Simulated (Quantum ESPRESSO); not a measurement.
# Gap and tunnelling decay at a withheld lattice constant: CsI, caesium chloride type

**Set-up.** Quantum ESPRESSO 7.5 (pw.x, pwcond.x with ikind = 0), PBE, GBRV ultrasoft, cubic crystals. κ is the slowest decay along [001] at mid-gap among three points across the current.

| a (Å) | gap on the mesh (eV) | κ (1/Å) |
| --- | --- | --- |
| 4.319 | 3.886 | 0.251 |
| 4.457 | 4.078 | 0.258 |
| 4.733 | 3.565 | 0.269 |
| 4.871 | 3.348 | 0.273 |

One more run was made and is withheld. What are gap and κ at a = 4.595 Å?

**Worked estimate.** A line through the rows at 4.457 and 4.733 Å gives a gap of 4.078 + 0.500 × (3.565 − 4.078) = 3.82 eV and κ = 0.264 1/Å. The two-band model κ = 0.5123 √(m* E_g/4) needs m* = 0.249 at 4.457 Å; with that mass and the new gap, κ = 0.250 1/Å.

What the calculation gave: The gap is 3.827 eV and κ = 0.264 1/Å. The line misses the gap by −0.005 eV and κ by −0.2 %; the two-band estimate misses κ by −5.4 %.

**Limits.** The structure type is imposed. Local and semilocal gaps and decay constants are too small; no spin-orbit coupling. For an indirect gap m* is a fitting number alone.

Measured cost of this study's runs, whether or not they are used above (PBE, CsI, 2 atoms), all on 2 MPI ranks of Intel Xeon Platinum 8559C (Emerald Rapids), shared host:

| program | run | k-mesh | cutoff | runs | wall time |
| --- | --- | --- | --- | --- | --- |
| Quantum ESPRESSO's pw.x | SCF | 6×6×6 | 40 Ry | 5 | 5.5 to 6.9 s each |
| Quantum ESPRESSO's pwcond.x | complex bands | – | – | 5 | 71 s to 2 min each |

Each time is that of one step. Some steps read the files of earlier runs, which need not all be listed here.
